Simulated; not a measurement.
In doubt: masses and optical values from hybrid runs of this build are listed as unsure, which bears on the screening that GW takes from such a start.

Rows from a G0W0 calculation on WS2/WSe2 (heterobilayer) (G0W0 on HSE06, plane waves, PAW; 9×9×1 mesh, 341 empty bands, screening to 54 eV), in eV. Spin-orbit coupling is left out.

```tsv
row	k	band	start	Σx	Σc at the solution	Vxc
A	(0.333, 0.333, 0.000)	c1	-4.001	-15.630	-3.077	-19.332
B	Γ	v1	-5.456	-19.094	0.860	-18.509
C	Γ	v2	-6.317	-18.179	1.112	-17.266
D	(0.333, 0.333, 0.000)	c2	-2.963	-15.564	-3.387	-19.513
E	(0.333, 0.333, 0.000)	v1	-5.452	-18.237	0.655	-17.804
F	Γ	c1	-2.609	-13.461	-3.689	-17.734
```

**Question.** Give the quasiparticle energies and the shift of each level.

The quasiparticle equation reads E = start + Σx + Σc(E) − Vxc.

```tsv
row	E (eV)	shift (eV)
A	-3.376	+0.626
B	-5.182	+0.274
C	-6.118	+0.199
D	-2.401	+0.562
E	-5.230	+0.222
F	-2.026	+0.583
```

The gap over the computed points goes from 1.45 eV to 1.81 eV.

Limits: not at the basis limit; coarse mesh for a sheet; no spin-orbit coupling.

Measured cost: 2.3 min on 1 × NVIDIA H100 80GB HBM3 (shared by up to 6 runs) with 3 threads of AMD EPYC 7R13 (Zen 3), shared host (G0W0, HSE06, WSeS, 6 atoms, k-mesh 9×9×1, cutoff 420 eV, 341 empty bands, screening cutoff 54 eV, contour deformation).

[Paths, hosts, dates, memory and timing lines, banners, echoed tables and standing remarks are left out of the program output.]

[Logs are printed without paths, hosts, clocks, repeated set-up lines and the standing remarks that a program may print on its own settings, such as how far it seeks lower states.]

[Runs of the session that timed out or met a known fault of the program may be left out.]

[Cells called generated may have been cut or substituted from an entry of the Crystallography Open Database or the Materials Project.]

[Hosts, paths, dates, database ids (printed as entryN), source tags and the programs' standing remarks are cut or masked in the printed files.]
